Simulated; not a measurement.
# Fe(100) / 1 layer Pt(100) / Fe(100): resistance against film thickness, part 3 of 3

Aim: what a thin film of another metal adds to the resistance, first Fe(100) / 1 layer Pt(100) / Fe(100).

unnamed code; plane-wave DFT, PBE, PAW files, collinear spin; ballistic transport by layer matching (Landauer), zero bias; PAW set soft_1.

So far. Step 5 (With 7 layers, k-mesh 13×13×1, film layers 7): The conductance of the junction is 5.2e14 S/m², 1.8 % under the 5.3e14 S/m² of the last finished run, within the error estimates, leads' steps apart, of 3.7 and 4.8 %.

### 7. With 9 layers, k-mesh 13×13×1, film layers 9

The stack now holds 9 film layers; the k-mesh follows the cell, and the energies span -0.27 to 0.27 eV.

System of this step: Fe(100) / 9 layers Pt(100) / Fe(100). The cell holds 22 atoms: 13 Fe and 9 Pt. Cell: a = 2.866 Å, b = 2.866 Å, c = 35.149 Å, α = 90.0°, β = 90.0°, γ = 90.0°. It derives from Fe and Pt. Regions: lead, 13 atoms (13 Fe); films, 9 atoms (9 Pt). The structure is stacked along c, and the current runs across the ab planes.

Input file input.yaml:

```yaml
crystal:
  lattice:
    - [2.8665, 0.0, 0.0]
    - [0.0, 2.8665, 0.0]
    - [0.0, 0.0, 35.1493938999]
  atoms:
    - { symbol: Fe, position: [0.0, 0.0, 0.020387976], spin: 3.0 }
    - { symbol: Fe, position: [0.5, 0.5, 0.0611639281], spin: 3.0 }
    - { symbol: Fe, position: [0.0, 0.0, 0.1019398801], spin: 3.0 }
    - { symbol: Fe, position: [0.5, 0.5, 0.1427158322], spin: 3.0 }
    - { symbol: Fe, position: [0.0, 0.0, 0.1834917842], spin: 3.0 }
    - { symbol: Fe, position: [0.5, 0.5, 0.2242677362], spin: 3.0 }
    - { symbol: Pt, position: [0.0, 0.0, 0.2707619691] }
    - { symbol: Pt, position: [0.5, 0.5, 0.3229744828] }
    - { symbol: Pt, position: [0.0, 0.0, 0.3751869965] }
    - { symbol: Pt, position: [0.5, 0.5, 0.4273995103] }
    - { symbol: Pt, position: [0.0, 0.0, 0.479612024] }
    - { symbol: Pt, position: [0.5, 0.5, 0.5318245377] }
    - { symbol: Pt, position: [0.0, 0.0, 0.5840370514] }
    - { symbol: Pt, position: [0.5, 0.5, 0.6362495651] }
    - { symbol: Pt, position: [0.0, 0.0, 0.6884620788] }
    - { symbol: Fe, position: [0.5, 0.5, 0.7349563117], spin: 3.0 }
    - { symbol: Fe, position: [0.0, 0.0, 0.7757322638], spin: 3.0 }
    - { symbol: Fe, position: [0.5, 0.5, 0.8165082158], spin: 3.0 }
    - { symbol: Fe, position: [0.0, 0.0, 0.8572841678], spin: 3.0 }
    - { symbol: Fe, position: [0.5, 0.5, 0.8980601199], spin: 3.0 }
    - { symbol: Fe, position: [0.0, 0.0, 0.9388360719], spin: 3.0 }
    - { symbol: Fe, position: [0.5, 0.5, 0.979612024], spin: 3.0 }
magnetization:
  spin_polarized: true
kpoints:
  mp_grid: { grid: [13, 13, 1] }
hamiltonian:
  xc: pbe
  pseudopotentials: { kind: paw, paw: { folder: soft_1 } }
scf:
  occupations: { method: fermi_dirac, width: 0.1 }
output:
  transmission:
    leads: [[0, 1]]
    kmesh: [26, 26]
    e_range: [-0.27, 0.27]
    de: 0.036
  write_potential: true
  write_density: true
  volumetric_format: npy
```

On the command line:

```bash
$ dft run input.yaml --threads 4 --pin off --max-ram 8192MiB --backend cpu --events-out ev --progress --plain --runs-dir out
```

Numbers of over 12 decimals in the logs are rounded to 6 here.

What it wrote:

```text
Engine: dft, x86_64-unknown-linux-gnu
Pseudopotentials: kind: paw
Pseudopotential: Fe, paw, valence charge 16, recommended cutoff 420 eV (normal), soft_1/Fe.paw
Pseudopotential: Pt, paw, valence charge 18, recommended cutoff 420 eV (normal), soft_1/Pt.paw
Functional definition: PBE
  parameter kappa = 0.804
  parameter beta = 0.066725
  exchange = pbe_x(kappa = kappa, mu = beta*pi^2/3)
  correlation = pbe_c(beta = beta)
Crystal: 22 atoms, lattice volume = 288.816 Å³
Basis set: ecut = 420 eV, 5649 PW (Γ)
Bands: 246, of which v1, the nominal top of the filled ones, is band 185 counted from 1 (184 counted from 0)
Symmetry: 16 space group operations
Space group: P4/mmm (ITA 123), of the structure as read, at distance tolerance 6.6e-5 Å
Magnetic group: BNS 123.339 (UNI 999), of the structure as read, at distance tolerance 6.6e-5 Å
k-points: 28 of 169
Non-local potential: Fe, projectors of the file, l = 0: 3, l = 1: 2, l = 2: 3, l = 3: 1
Non-local potential: Pt, projectors of the file, l = 0: 3, l = 1: 2, l = 2: 2, l = 3: 1
PAW form: soft (Blöchl's): semilocal exchange-correlation on the pseudo side does not see the compensation charge
PAW one-centre angular grid: Fe, 590 points (default); XC on 64 Gauss nodes
PAW one-centre angular grid: Pt, 590 points (default); XC on 64 Gauss nodes
Initial density: superposition of atomic densities (chi_scale 0.1, normalization cell)
Starting moments: Σ|m| = 39 μB on 13 of 22 sites
Initial wavefunctions: pseudopotential atomic-orbital guess
Functional: x = pbe(κ = 0.804, μ = 0.219515), c = pbe(β = 0.066725)
SCF iter   1: F=—  HF=-170973.435066 eV  |F-HF|=—  |Δ(HF+E_count)|=         —  Δρ=9.15e-2 (↑7.51e-2 ↓9.15e-2)  dr2=4.05e3  dr2_m=3.58e0  M=29.705 μB ∫|m|=30.413 μB  β_m=0.30  ethr=3.10e-3  ⟨swp⟩=4.9  Hψ=42202  notcnv=0  defer=831
Mixer restart at iter 1: flushing history
preconditioner: auto → Kerker (q_TF=auto, 2.843 Å⁻¹)  [metal: Δε(μ)=0.003 eV  Ē_g=8.138 eV  σ=0.100 eV  W_gap=0.01  n_scr=114 (ndim 8)  ℏωp=30.4 eV  f_vac=0.000  D(μ)=22.64/eV (n_scr^D=274)]
spin=Collinear: Kerker preconditioning applied to the charge; magnetization (m = ρ↑ − ρ↓) channel mixes plain (no charge-response kernel on spin).
SCF iter   2: F=—  HF=-170972.267468 eV  |F-HF|=—  |Δ(HF+E_count)|=    1.17e0  Δρ=5.18e-2 (↑4.04e-2 ↓5.18e-2)  dr2=1.81e3  dr2_m=1.02e0  M=30.864 μB ∫|m|=31.744 μB  β_m=0.48  ethr=3.10e-3  ⟨swp⟩=2.0  Hψ=22017  notcnv=0  defer=1470
SCF iter   3: F=—  HF=-170971.169553 eV  |F-HF|=—  |Δ(HF+E_count)|=    1.10e0  Δρ=1.99e-2 (↑1.99e-2 ↓1.63e-2)  dr2=3.29e2  dr2_m=1.86e-1  M=31.723 μB ∫|m|=33.306 μB  β_m=0.53  ethr=3.10e-3  ⟨swp⟩=2.0  Hψ=22907  notcnv=0  defer=1539
[...]
SCF iter  23: F=-170969.060932 eV  HF=-170969.060932 eV  |F-HF|=2.60e-8  |Δ(HF+E_count)|=   3.17e-9  Δρ=1.10e-6 (↑7.35e-7 ↓1.10e-6)  dr2=2.63e-8  dr2_m=3.94e-10  M=31.098 μB ∫|m|=32.823 μB  ethr=1.46e-11  ⟨swp⟩=8.7  Hψ=53752  notcnv=0
SCF 1 converged in 23 iterations: F = -170969.060932 eV  dr2 = 2.63e-8
[...]
transmission: 1260 of 12600 steps passed
transmission: 2520 of 12600 steps passed
[...]
transmission: 6300 of 12600 steps passed
WARN: the run was ended behind the SCF: a stop after 7168 completed steps of the transmission. The result of record stands; what else was asked for is given out only as far as it was finished by then, or is formed of that. The run will not end as completed
SCF converged after 23 iterations
Magnetization: 31.0975 μB (200.5488 up, 169.4512 down)
Absolute magnetization: 32.8315 μB (∫|ρ↑−ρ↓|, with the PAW one-centre terms)
Spin contamination: 1.2944 ħ² per cell (⟨S²⟩ above its minimum at these occupations)
Per-site moments (μB) at R_I (Å): [(2.273736, 1.024016), (2.274709, 1.024016), (2.306643, 1.024016), (2.367487, 1.024016), (2.442977, 1.024016), (2.727084, 1.024016), (0.294080, 1.074019), (0.019647, 1.127907), (-0.012726, 1.127907), (-0.00508443, 1.127907), (0.011918, 1.127907), (-0.00508443, 1.127907), (-0.012726, 1.127907), (0.019647, 1.127907), (0.294080, 1.074019), (2.727084, 1.024016), (2.442977, 1.024016), (2.367487, 1.024016), (2.306643, 1.024016), (2.274709, 1.024016), (2.273736, 1.024016), (2.269210, 1.024016)]
Free energy (F): -170969.060932 eV
Harris-Foulkes:  -170969.060932 eV  (|F-HF|=2.60e-8)
Internal energy: -170968.225971 eV  (E = F + TS)
E sigma→0 (E₀):  -170968.643452 eV
Entropy (-TS):   -0.834960 eV (-37.953 meV/atom)
Fermi energy:    20.380792 eV
--- Per-component energies (eV) ---
  E_band       = -4010.419546
  E_kinetic    = 9662.267612
  E_local      = -49818.866034  (includes V_loc(G=0)·N_el)
  E_nonlocal   = 5602.195812
  E_hartree    = 20959.779365
  E_xc         = -3528.569316
  E_vxc        = -4289.187078  (∫ρ·V_xc dr)
  E_paw        = -103321.169439  (= ΣΔE_a)
  E_vpaw       = -7086.367313  (= ΣTr[D̂ρ^β])
  E_aug_tail   = -0.003986  (compensation charges beyond the density's cutoff)
  E_ewald      = -50523.859984
  E_smearing   = -0.834960  (= −TS)
  E_closure    = -0.000000  (closes the sum)
  Σ components = -170969.060932   (vs F -170969.060932, Δ=0.00e0)
--- Band table (eV; the first three rows and the last of 56) ---
  k-point 0 ↑: bands = [... 181 lower, 19.2703, 19.3209, 19.3256, 19.4370, 19.4370, 19.4622, 19.4882, 19.4882, ... 57 higher]
  k-point 1 ↑: bands = [... 181 lower, 19.2026, 19.2333, 19.2553, 19.3255, 19.3533, 19.4781, 19.5229, 19.5558, ... 57 higher]
  k-point 2 ↑: bands = [... 181 lower, 19.1813, 19.1970, 19.1970, 19.2106, 19.3437, 19.3505, 19.3767, 19.4859, ... 57 higher]
  k-point 27 ↓: bands = [... 181 lower, 22.1806, 22.1817, 22.2059, 22.2715, 22.2938, 22.3049, 22.3436, 22.3593, ... 57 higher]
Error: SIGTERM received: cancelled by the caller after 7168 completed steps of the transmission, in an analysis behind the self-consistent cycle: that cycle's result was reported, and what else the deck asks for behind it is given out only as far as it was finished by then, or is formed of that: a resume of the run directory makes the rest
```

Elapsed: 10 min, on 4 threads of Intel Xeon Platinum 8259CL at 2.50GHz (Skylake/Cascade Lake), shared host; peak memory 3.5 GiB.

The run was cut off at the time limit after its SCF cycle had converged; no result of it is taken.

The program's message: “Error: SIGTERM received: cancelled by the caller after 7168 completed steps of the transmission, in an analysis behind the self-consistent cycle: that cycle's result was reported, and what else the de …”

### 8. Results

```
area resistance, 1 layer  : 0.795 fΩ m²
area resistance, 3 layers : 0.658 fΩ m²
area resistance, 5 layers : 1.04 fΩ m²
area resistance, 7 layers : 1.07 fΩ m²
```

In words: The stack adds 0.80 fΩ m² with 1 layer and 1.1 fΩ m² with 7. From 3 to 7 layers it grows by 62 %; nothing scatters inside a perfect film, so this is no ohmic growth, and the error estimates, with the leads' steps, cover part of it. Atoms sit on ideal sites and aren't relaxed. Spin-orbit coupling is left out, which matters for Pt. One magnetic start was tried, and the two spins conduct in parallel without mixing. Pt(100) is stretched by 3.4 % in plane to fit Fe(100).

[Logs are printed without paths, hosts, clocks, repeated set-up lines and the standing remarks that a program may print on its own settings, such as how far it seeks lower states.]

[Hosts, paths, dates, database ids (printed as entryN), source tags and the programs' standing remarks are cut or masked in the printed files.]
